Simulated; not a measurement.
## What other settings do to the phonons of BiN (model cell, started as CsCl type)

Wanted: the effect of changed and faulty phonon settings on BiN (model cell, started as CsCl type).

Calculated with an electronic-structure code; DFT PBEsol, scalar-relativistic, plane waves, PAW.

The structure was built from a prototype and need not be the compound's stable phase.

### Step 1. Starting point

Symmetry: Pm-3m, No. 221, cubic system. The conventional cell has a = 3.138 Å, b = 3.138 Å, c = 3.138 Å, α = 90.00°, β = 90.00°, γ = 90.00°. Nearest to Bi lie 8 N at 2.72 Å. Nearest to N lie 8 Bi at 2.72 Å. Farther neighbours and most contacts between anions are not listed.

### Step 2. Modes at Γ

The cell comes from relaxations at this level that are not shown. The zone centre comes first: it holds the modes that light can see, as far as symmetry allows. No field response is asked, since the mesh shows no gap.

input.yaml

```yaml
crystal:
  lattice:
    - [3.1375731501, 0.0, 0.0]
    - [0.0, 3.1375731501, 0.0]
    - [0.0, 0.0, 3.1375731501]
  atoms:
    - { symbol: Bi, position: [0.0, 0.0, 0.0] }
    - { symbol: "N", position: [0.5, 0.5, 0.5] }
kpoints:
  mp_grid: { grid: [16, 16, 16] }
hamiltonian:
  xc: pbesol
scf:
  occupations: { method: methfessel_paxton, width: 0.2 }
output:
  eigenvalues: true
phonons:
  method: dfpt
```

Started as:

```
$ dft run input.yaml --threads 4 --pin off --max-ram 7168MiB --backend cpu --events-out ev --progress --plain --runs-dir out
```

Numbers of over 12 decimals in the logs are rounded to 6 here.

Log:

```text
Engine: dft, aarch64-unknown-linux-gnu
Pseudopotentials: kind: paw
Pseudopotential: Bi, paw, valence charge 15, recommended cutoff 420 eV (normal), Bi.paw
Pseudopotential: N, paw, valence charge 5, recommended cutoff 420 eV (normal), N.paw
Functional definition: PBEsol
  exchange = pbesol_x
  correlation = pbesol_c
Crystal: 2 atoms, lattice volume = 30.887 Å³
Basis set: ecut = 420 eV, 619 PW (Γ), exchange–correlation on 48×48×48 points (8 copies of the dense FFT grid, shifted against one another)
Bands: 14, of which v1, the nominal top of the filled ones, is band 10 counted from 1 (9 counted from 0)
Symmetry: 48 space group operations
k-points: 405 of 4096 (irreducible under 8 space group operations, time reversal used)
Non-local potential: Bi, projectors of the file, l = 0: 2, l = 1: 2, l = 2: 2, l = 3: 2
Non-local potential: N, projectors of the file, l = 0: 2, l = 1: 2, l = 2: 1
PAW form: soft (Blöchl's): semilocal exchange-correlation on the pseudo side does not see the compensation charge
PAW frozen core: Bi, regenerated for the run's functional, and the local potential with it (the file was generated under x = pbe(κ = 0.804, μ = 0.219515), c = pbe(β = 0.066725))
PAW frozen core: N, regenerated for the run's functional, and the local potential with it (the file was generated under x = pbe(κ = 0.804, μ = 0.219515), c = pbe(β = 0.066725))
PAW one-centre angular grid: Bi, 590 points (default); XC on 64 Gauss nodes
PAW one-centre angular grid: N, 110 points (default); XC on 64 Gauss nodes
Initial density: superposition of atomic densities (neutral atoms: chi_scale 0, normalization atom), corrected by the library's trained network
Initial wavefunctions: pseudopotential atomic-orbital guess
Functional: x = pbesol(κ = 0.804, μ = 0.123457), c = pbesol(β = 0.046)
SCF iter   1: F=—  HF=-12618.040842 eV  |F-HF|=—  |Δ(HF+E_count)|=         —  Δρ=1.73e-2  dr2=1.23e-1  ethr=1.77e-3  ⟨swp⟩=5.0  Hψ=27796  notcnv=0
preconditioner: auto → none  [metal: Δε(μ)=0.019 eV  Ē_g=19.990 eV  σ=0.200 eV  W_gap=0.08  n_scr=6 (ndim 8)  ℏωp=29.9 eV  f_vac=0.000  D(μ)=0.96/eV (n_scr^D=6)  sad-step TF]
SCF iter   2: F=—  HF=-12618.028037 eV  |F-HF|=—  |Δ(HF+E_count)|=   1.28e-2  S|Δr|=    0.00e0  Δρ=1.25e-2  dr2=6.86e-2  ethr=6.13e-4  ⟨swp⟩=1.0  Hψ=8910  notcnv=0
SCF iter   3: F=—  HF=-12618.014425 eV  |F-HF|=—  |Δ(HF+E_count)|=   1.36e-2  S|Δr|=    0.00e0  Δρ=1.18e-3  dr2=4.28e-4  ethr=3.43e-4  ⟨swp⟩=1.5  Hψ=5922  notcnv=0
SCF iter   4: F=—  HF=-12618.014519 eV  |F-HF|=—  |Δ(HF+E_count)|=   9.38e-5  S|Δr|=    0.00e0  Δρ=2.05e-4  dr2=3.31e-6  ethr=2.14e-6  ⟨swp⟩=2.0  Hψ=6774  notcnv=0
SCF iter   5: F=—  HF=-12618.014536 eV  |F-HF|=—  |Δ(HF+E_count)|=   1.79e-5  S|Δr|=    0.00e0  Δρ=4.62e-5  dr2=7.21e-7  ethr=1.65e-8  ⟨swp⟩=2.0  Hψ=9762  notcnv=0
SCF iter   6: F=—  HF=-12618.014532 eV  |F-HF|=—  |Δ(HF+E_count)|=   4.93e-6  S|Δr|=    0.00e0  Δρ=1.17e-5  dr2=4.01e-8  ethr=3.61e-9  ⟨swp⟩=2.6  Hψ=9492  notcnv=0
SCF iter   7: F=—  HF=-12618.014531 eV  |F-HF|=—  |Δ(HF+E_count)|=   5.72e-9  S|Δr|=    0.00e0  Δρ=2.59e-6  dr2=2.64e-9  ethr=2.01e-10  ⟨swp⟩=2.0  Hψ=6774  notcnv=0
SCF iter   8: F=—  HF=-12618.014531 eV  |F-HF|=—  |Δ(HF+E_count)|=  4.66e-10  S|Δr|=    0.00e0  Δρ=2.33e-7  dr2=1.94e-11  ethr=1.32e-11  ⟨swp⟩=1.9  Hψ=6550  notcnv=0
SCF iter   9: F=-12618.014531 eV  HF=-12618.014531 eV  |F-HF|=0.00e0  |Δ(HF+E_count)|=    0.00e0  S|Δr|=    0.00e0  Δρ=6.45e-8  dr2=1.44e-12  ethr=1.00e-12  ⟨swp⟩=6.0  Hψ=24926  notcnv=0
the search or the solves at the SCF's close seem to have found levels that the self-consistency loop had missed (the run counts 2). By its estimate they hold under 1e-12 electrons; where the run keeps them, the occupations were computed again with them
SCF 1 converged in 9 iterations: F = -12618.014531 eV  dr2 = 1.44e-12
  greatest PAW one-centre occupation: 0.990 electrons in one spin orbital (limit 2), on the Bi atom at site 0 (counted from 0), in its partial waves of l = 2
DFPT response loops at Γ: preconditioner auto → Kerker (q_TF=auto, 2.538 Å⁻¹) (partly filled bands, converged f_vac=0.000); β = 1.00, the filter's whole step (`scf.mixing.beta` (0.50) is not read by the response loops under this deck's `scf.mixing.preconditioner`; to damp them name `kerker` or `kerker_dos`, under which they read `scf.mixing.beta`, and type it under 1.00, their step now; both keys bind the ground state too); Broyden in place of MSR1
SCF converged after 9 iterations
Stability not checked: this state was not tested for a lower state beside it, because cold or Methfessel-Paxton smearing, or corrected tetrahedra, fill the levels in a way that the test cannot read (fill_not_monotonic; see scf.lower_state_search)
Free energy (F): -12618.014531 eV
Harris-Foulkes:  -12618.014531 eV  (|F-HF|=0.00e0)
Internal energy: -12618.012258 eV  (E = F + TS)
E sigma→0 (E₀):  -12618.013963 eV
Entropy (-TS):   -0.002273 eV (-1.137 meV/atom)
Fermi energy:    14.075434 eV
--- Per-component energies (eV) ---
  E_band       = -11.135712
  E_kinetic    = 427.275591
  E_local      = -1299.966552  (includes V_loc(G=0)·N_el)
  E_nonlocal   = 611.031924
  E_hartree    = 388.041801
  E_xc         = -210.196373
  E_vxc        = -220.509027  (∫ρ·V_xc dr)
  E_paw        = -10630.590154  (= ΣΔE_a)
  E_vpaw       = -305.050799  (= ΣTr[D̂ρ^β])
  E_aug_tail   = -0.000452  (compensation charges beyond the density's cutoff)
  E_ewald      = -1903.725895
  E_core_change = 0.117851  (= ΣΔE_core)
  E_smearing   = -0.002273  (= −TS)
  E_closure    = 0.000000  (closes the sum)
  Σ components = -12618.014531   (vs F -12618.014531, Δ=0.00e0)
--- Band table (eV; the first three rows and the last of 405) ---
  k-point 0: bands = [... 6 lower, 5.8742, 12.1076, 12.1076, 12.1076, 21.4127, 21.4127, 21.4127, 21.4204]
  k-point 1: bands = [... 6 lower, 5.7756, 12.0812, 12.1537, 12.1537, 20.4386, 21.3493, 21.3493, 21.4557]
  k-point 2: bands = [... 6 lower, 5.4827, 12.0266, 12.2887, 12.2887, 19.4158, 21.1599, 21.1599, 21.5619]
  k-point 404: bands = [... 6 lower, 6.9238, 11.4893, 11.4893, 11.4893, 12.1666, 12.1666, 12.1666, 27.6492]
--- Phonons (Γ-DFPT): 2 representative perturbations + reference, on 405 of 4096 k-points (Σ response iterations 6) ---
  k mesh reduced under 8 symmetry operations, with k and −k counted as one. Each operation leaves every solved perturbation unchanged. A smaller set is not used because it would not reduce the number of displacements times k-points to solve
  ASR residual: 5.823e-5 → 0.000e0 eV/Å²; symmetrization residual: 1.684e-6 eV/Å²
  ASR residual per site (eV/Å²): 4.47e-6 5.82e-5
  Γ frequencies (cm⁻¹): -249.68 -249.68 -249.68 0.00 0.00 0.00
  non-analytic LO–TO correction: not included (Born effective charges unavailable; polar crystals: no LO–TO splitting at Γ)
```

Elapsed: 12 s, on 4 threads of Arm Neoverse V2, shared host; peak memory 0.82 GiB.

In the SCF lines HF is the Harris–Foulkes energy and dr2 the Hartree energy of the density residual, in eV; the loop may stop once dr2 is under the threshold and the program's other checks hold. Hψ counts applications of the Hamiltonian.

Numbers from this step:

```yaml
volume_per_atom: 15.44 Å³
gap_on_the_k_mesh: 0 eV
sum_rule_residual_before_enforcement: 5.82e-5 eV/Å²
point_group: m-3m
highest_optical_mode_at_the_zone_centre_no_lo_to_term: -249.7 cm⁻¹
lowest_optical_zone_centre_mode: -249.7 cm⁻¹
```

Patterns of degenerate modes are one choice out of their space. The modes at Γ (shares of kinetic energy by element, %) (negative means imaginary):

| mode | frequency (cm⁻¹) | symmetry | Bi % | N % |
| --- | --- | --- | --- | --- |
| 1 | -249.7 | T1u | 6 | 94 |
| 2 | -249.7 | T1u | 6 | 94 |
| 3 | -249.7 | T1u | 6 | 94 |
| 4 | 0.0 | acoustic | 94 | 6 |
| 5 | 0.0 | acoustic | 94 | 6 |
| 6 | 0.0 | acoustic | 94 | 6 |

Displacements in mode 3 (-249.7 cm⁻¹), the largest set to 1:
```
Bi1  0.00  0.00 -0.07
N2   0.00  0.00  1.00
```

Before it was imposed, the acoustic sum rule was missed by 5.8e-5 eV/Å². Small misses are needed for a sound result but don't prove that mesh and cutoff are converged. The lowest optical mode is imaginary, 249.7i cm⁻¹, so the energy falls along it.

### Step 3. Phonons on a q mesh

Stability and thermal properties need the whole zone. Linear response on a 4×4×4 q mesh gives force constants as far as a supercell of that size would.

input.yaml, as its differences from that of step 2:

```diff
@@ -18 +18,8 @@
   method: dfpt
+  qmesh: [4, 4, 4]
+  temperatures: { t_max: 1000, t_step: 50 }
+  qpath:
+    path:
+      - [[0.0, 0.0, 0.0], [0.0, 0.5, 0.0], [0.5, 0.5, 0.0], [0.0, 0.0, 0.0], [0.5, 0.5, 0.5], [0.0, 0.5, 0.0]]
+      - [[0.5, 0.5, 0.5], [0.5, 0.5, 0.0]]
+    npoints: 10
```

Log:

```text
[...]
Crystal: 2 atoms, lattice volume = 30.887 Å³
Basis set: ecut = 420 eV, 619 PW (Γ), exchange–correlation on 48×48×48 points (8 copies of the dense FFT grid, shifted against one another)
Bands: 14, of which v1, the nominal top of the filled ones, is band 10 counted from 1 (9 counted from 0)
Symmetry: 48 space group operations
k-points: 165 of 4096
[...]
SCF iter   1: F=—  HF=-12618.040732 eV  |F-HF|=—  |Δ(HF+E_count)|=         —  Δρ=1.74e-2  dr2=1.23e-1  ethr=1.77e-3  ⟨swp⟩=5.0  Hψ=11301  notcnv=0
[...]
SCF iter   9: F=-12618.014531 eV  HF=-12618.014531 eV  |F-HF|=1.82e-12  |Δ(HF+E_count)|=  9.09e-12  S|Δr|=    0.00e0  Δρ=6.35e-8  dr2=1.40e-12  ethr=1.00e-12  ⟨swp⟩=5.8  Hψ=10098  notcnv=0
[...]
SCF 1 converged in 9 iterations: F = -12618.014531 eV  dr2 = 1.40e-12
[...]
iter 1 solved again at ethr=1.80e-7 eV; its pass at ethr=3.10e-3 eV (dr2=3.59e-5 eV) is discarded
SCF iter   1: F=—  HF=-12618.014522 eV  |F-HF|=—  |Δ(HF+E_count)|=         —  Δρ=9.28e-7  dr2=1.12e-10  ethr=1.80e-7  ⟨swp⟩=3.2  Hψ=18818  notcnv=0
eigensolver tolerance schedule: the retry pair's looser diagonalisation over-reported the residual by 320188.76 of it (diagonalisation noise at an unbounded share of the residual, at the tolerance the schedule requests for it); recorded, not acted on — ethr = c·dr2/N_el stays at c = 1.0e-1
[...]
SCF iter   2: F=—  HF=-12618.014531 eV  |F-HF|=—  |Δ(HF+E_count)|=   9.20e-6  S|Δr|=    0.00e0  Δρ=6.34e-7  dr2=6.42e-11  ethr=1.00e-12  ⟨swp⟩=4.1  Hψ=6531  notcnv=0
[...]
SCF iter   4: F=-12618.014531 eV  HF=-12618.014531 eV  |F-HF|=7.28e-12  |Δ(HF+E_count)|=  3.64e-12  S|Δr|=    0.00e0  Δρ=2.58e-7  dr2=9.83e-12  ethr=1.00e-12  ⟨swp⟩=3.7  Hψ=6909  notcnv=0
SCF 2 converged in 4 iterations: F = -12618.014531 eV  dr2 = 9.83e-12
phonons: the bands overlap, so this run is a metal and interpolates without the dipole-dipole term. If the crystal is really an insulator or semiconductor, its LO-TO splitting is missing
NSCF: frozen V_eff on 165 k-points
[...]
DFPT response loops at q = (0, 0, 0) (fractional): preconditioner auto → Kerker (q_TF=auto, 2.538 Å⁻¹) (partly filled bands, converged f_vac=0.000); β = 1.00, the filter's whole step (`scf.mixing.beta` (0.50) is not read by the response loops under this deck's `scf.mixing.preconditioner`; to damp them name `kerker` or `kerker_dos`, under which they read `scf.mixing.beta`, and type it under 1.00, their step now; both keys bind the ground state too); Broyden in place of MSR1
[...]
SCF converged after 9 iterations
[...]
Free energy (F): -12618.014531 eV
[...]
Internal energy: -12618.012258 eV  (E = F + TS)
E sigma→0 (E₀):  -12618.013963 eV
Entropy (-TS):   -0.002273 eV (-1.137 meV/atom)
Fermi energy:    14.075434 eV
[...]
--- Band table (eV; the first three rows and the last of 165) ---
  k-point 0: bands = [... 6 lower, 5.8742, 12.1076, 12.1076, 12.1076, 21.4127, 21.4127, 21.4127, 21.4204]
  k-point 1: bands = [... 6 lower, 5.7756, 12.0812, 12.1537, 12.1537, 20.4386, 21.3493, 21.3493, 21.4557]
  k-point 2: bands = [... 6 lower, 5.4827, 12.0266, 12.2887, 12.2887, 19.4158, 21.1599, 21.1599, 21.5619]
  k-point 164: bands = [... 6 lower, 6.9238, 11.4893, 11.4893, 11.4893, 12.1666, 12.1666, 12.1666, 27.6492]
--- Phonons (Γ-DFPT): 2 representative perturbations + reference (Σ response iterations 6) ---
  ASR residual: 5.796e-5 → 0.000e0 eV/Å²; symmetrization residual: 1.370e-6 eV/Å²
  ASR residual per site (eV/Å²): 3.94e-6 5.80e-5
  Γ frequencies (cm⁻¹): -249.68 -249.68 -249.68 0.00 0.00 0.00
--- Phonons (arbitrary-q DFPT): 10 irreducible q on the 4×4×4 mesh ---
  q = [0.0000, 0.0000, 0.0000] (star 1, of the zone-centre solve; hermiticity 9.10e-7, symmetrization 3.93e-13): -249.68 -249.68 -249.68 -0.00 0.00 0.00
  q = [0.0000, 0.0000, 0.2500] (star 6, 4 solved perturbations in 4032 linear systems a pass and spin channel, the states on 1296 of 4096 k-point pairs; hermiticity 2.14e-7, symmetrization 3.35e-13): -207.21 -207.21 -30.76 -30.76 106.19 169.36
[...]
q = [0.0000, 0.2500, -0.5000] (star 12, 6 solved perturbations on 1296 of 4096 k-point pairs; hermiticity 2.78e-7, symmetrization 8.39e-15): -169.57 -76.51 48.66 51.92 169.83 231.87
[...]
sum rule: each row above includes the acoustic sum rule's correction from the zone centre's row sums; it moved no ω² by more than (1.06 cm⁻¹)²
  mesh force constants: q→R imaginary residual 4.06e-18; ASR residual 5.796e-5 → 0.000e0 eV/Å²; symmetrization residual 2.665e-15 eV/Å²
  interpolated dispersion: 62 rows × 6 modes
  density of states and harmonic sums: on the 20×20×20 q-mesh, interpolated from the force constants of a 4×4×4 supercell (no non-analytic term)
  largest difference from the sums on the solved wave vectors: F 4.56e-2 eV, S 6.82e-5 and C_V 2.26e-5 eV/K
  zero-point energy: 0.030491 eV/cell   skipped modes (ω ≤ 0): 736, of them read as no rigid motion or as one in doubt: 733 (2.575e0 modes/cell left out, lowest -258.00 cm⁻¹)   left out of the sums: 4.29e-1 of the cell's modes: C_V's classical limit lies that fraction below 3 k_B per atom; for a crystal, a wire or a layer, F and S can be off by more, and a phonons.interpolated_qmesh denser along its periods is the remedy for the sampling
```

It took 6.1 min on 4 threads; peak memory 2.8 GiB; 24 min of CPU time.

Numbers from this step:

- sum-rule residual before enforcement: 5.80e-5 eV/Å²
- lowest frequency on the path: -255.5 cm⁻¹
- highest frequency on the path or at a solved wavevector: 320.7 cm⁻¹
- lowest mode on the q mesh (acoustic modes at Γ apart): -255.5 cm⁻¹

Frequencies (cm⁻¹) solved at each irreducible wavevector; negative means imaginary. Frequencies by wavevector, by row:

| q in reciprocal lattice units | star | mode 1 | mode 2 | mode 3 | mode 4 | mode 5 | mode 6 |
| --- | --- | --- | --- | --- | --- | --- | --- |
| 0 0 0 | 1 | -249.7 | -249.7 | -249.7 | 0 | 0 | 0 |
| 0 0 0.25 | 6 | -207.2 | -207.2 | -30.8 | -30.8 | 106.2 | 169.4 |
| 0 0 -0.5 | 3 | -62.1 | -62.1 | 79.9 | 79.9 | 166.3 | 320.7 |
| 0 0.25 0.25 | 12 | -204.6 | -201.4 | -55.9 | 101.2 | 108.4 | 238.2 |
| 0 0.25 -0.5 | 12 | -169.6 | -76.5 | 48.7 | 51.9 | 169.8 | 231.9 |
| 0 -0.5 -0.5 | 3 | -255.5 | -255.5 | -228.5 | -89.9 | 142 | 142 |
| 0.25 0.25 0.25 | 8 | -85.1 | -85.1 | 45.2 | 119.3 | 119.3 | 183.1 |
| 0.25 0.25 -0.5 | 12 | -254.6 | -86.2 | 67.3 | 143.1 | 164.7 | 235.7 |
| 0.25 -0.5 -0.5 | 6 | 55.2 | 71.9 | 71.9 | 170.9 | 170.9 | 202.8 |
| -0.5 -0.5 -0.5 | 1 | 116.8 | 116.8 | 116.8 | 303.8 | 303.8 | 303.8 |

Symmetry leaves 10 wavevectors to solve. The lowest mode among them, the acoustic zeros apart, lies at q = (0, -0.5, -0.5) and is imaginary, 255.5i cm⁻¹, so the energy falls along it.

### Step 4. Test: a larger cell

The change under test: a larger cell. A larger cell should soften most modes. Against the base run the input also has a 2×2×2 q mesh and a cap on SCF iterations.

input.yaml, as its differences from that of step 3:

```diff
@@ -2,5 +2,5 @@
   lattice:
-    - [3.1375731501, 0.0, 0.0]
-    - [0.0, 3.1375731501, 0.0]
-    - [0.0, 0.0, 3.1375731501]
+    - [3.3258275391, 0.0, 0.0]
+    - [0.0, 3.3258275391, 0.0]
+    - [0.0, 0.0, 3.3258275391]
   atoms:
@@ -14,2 +14,3 @@
   occupations: { method: methfessel_paxton, width: 0.2 }
+  max_iter: 50
 output:
@@ -18,3 +19,3 @@
   method: dfpt
-  qmesh: [4, 4, 4]
+  qmesh: [2, 2, 2]
   temperatures: { t_max: 1000, t_step: 50 }
```

Log:

```text
[...]
Crystal: 2 atoms, lattice volume = 36.787 Å³
Basis set: ecut = 420 eV, 739 PW (Γ), exchange–correlation on 48×48×48 points (8 copies of the dense FFT grid, shifted against one another)
Bands: 14, of which v1, the nominal top of the filled ones, is band 10 counted from 1 (9 counted from 0)
Symmetry: 48 space group operations
k-points: 165 of 4096
[...]
SCF iter   1: F=—  HF=-12617.711722 eV  |F-HF|=—  |Δ(HF+E_count)|=         —  Δρ=1.56e-2  dr2=1.28e-1  ethr=1.77e-3  ⟨swp⟩=5.1  Hψ=11364  notcnv=0
[...]
SCF iter   8: F=-12617.689698 eV  HF=-12617.689698 eV  |F-HF|=5.46e-12  |Δ(HF+E_count)|=  2.36e-11  S|Δr|=    0.00e0  Δρ=3.93e-8  dr2=2.36e-13  ethr=1.00e-12  ⟨swp⟩=6.4  Hψ=10922  notcnv=0
SCF 1 converged in 8 iterations: F = -12617.689698 eV  dr2 = 2.36e-13
[...]
SCF iter   3: F=-12617.689698 eV  HF=-12617.689698 eV  |F-HF|=7.28e-12  |Δ(HF+E_count)|=  1.82e-12  S|Δr|=    0.00e0  Δρ=1.89e-7  dr2=7.39e-12  ethr=1.00e-12  ⟨swp⟩=3.2  Hψ=8140  notcnv=0
SCF 2 converged in 3 iterations: F = -12617.689698 eV  dr2 = 7.39e-12
[...]
WARN: eigensolver did not converge in 3 slots of this pass, the one above among them; of largest residual over every band (k=145): 1 band(s) unlocked (lowest unlocked band 13, counted from 0; max residual 1.96e-5 eV among the unlocked bands, 1.96e-5 eV over every band); of lowest unlocked band (k=145): band 13
[...]
SCF converged after 8 iterations
[...]
Free energy (F): -12617.689698 eV
[...]
Internal energy: -12617.687990 eV  (E = F + TS)
E sigma→0 (E₀):  -12617.689271 eV
Entropy (-TS):   -0.001708 eV (-0.854 meV/atom)
Fermi energy:    10.933491 eV
[...]
--- Band table (eV; the first three rows and the last of 165) ---
  k-point 0: bands = [... 6 lower, 2.1819, 9.5074, 9.5074, 9.5074, 16.8600, 16.8600, 16.8600, 18.0227]
  k-point 1: bands = [... 6 lower, 2.1236, 9.4619, 9.5449, 9.5449, 16.2720, 16.8144, 16.8144, 18.0611]
  k-point 2: bands = [... 6 lower, 1.9480, 9.3494, 9.6545, 9.6545, 15.3251, 16.6787, 16.6787, 18.1767]
  k-point 164: bands = [... 6 lower, 3.0011, 9.0081, 9.0081, 9.0081, 9.4490, 9.4490, 9.4490, 22.9869]
[...]
ASR residual: 2.683e-5 → 0.000e0 eV/Å²; symmetrization residual: 8.936e-7 eV/Å²
  ASR residual per site (eV/Å²): 8.74e-6 2.68e-5
  Γ frequencies (cm⁻¹): -285.69 -285.69 -285.69 0.00 0.00 0.00
--- Phonons (arbitrary-q DFPT): 4 irreducible q on the 2×2×2 mesh ---
[...]
interpolated dispersion: 62 rows × 6 modes
[...]
```

It took 62 s on 4 threads; peak memory 1.3 GiB.

The run finished. A setting was moved off its sound value on purpose, so it serves as a test and not as the result.

The fault put into the input: a cell 6 % too long on each side.

(Continued in part 2 of 2.)

[Logs are printed without paths, hosts, clocks, repeated set-up lines and the standing remarks that a program may print on its own settings, such as how far it seeks lower states.]

[Hosts, paths, dates, database ids (printed as entryN), source tags and the programs' standing remarks are cut or masked in the printed files.]
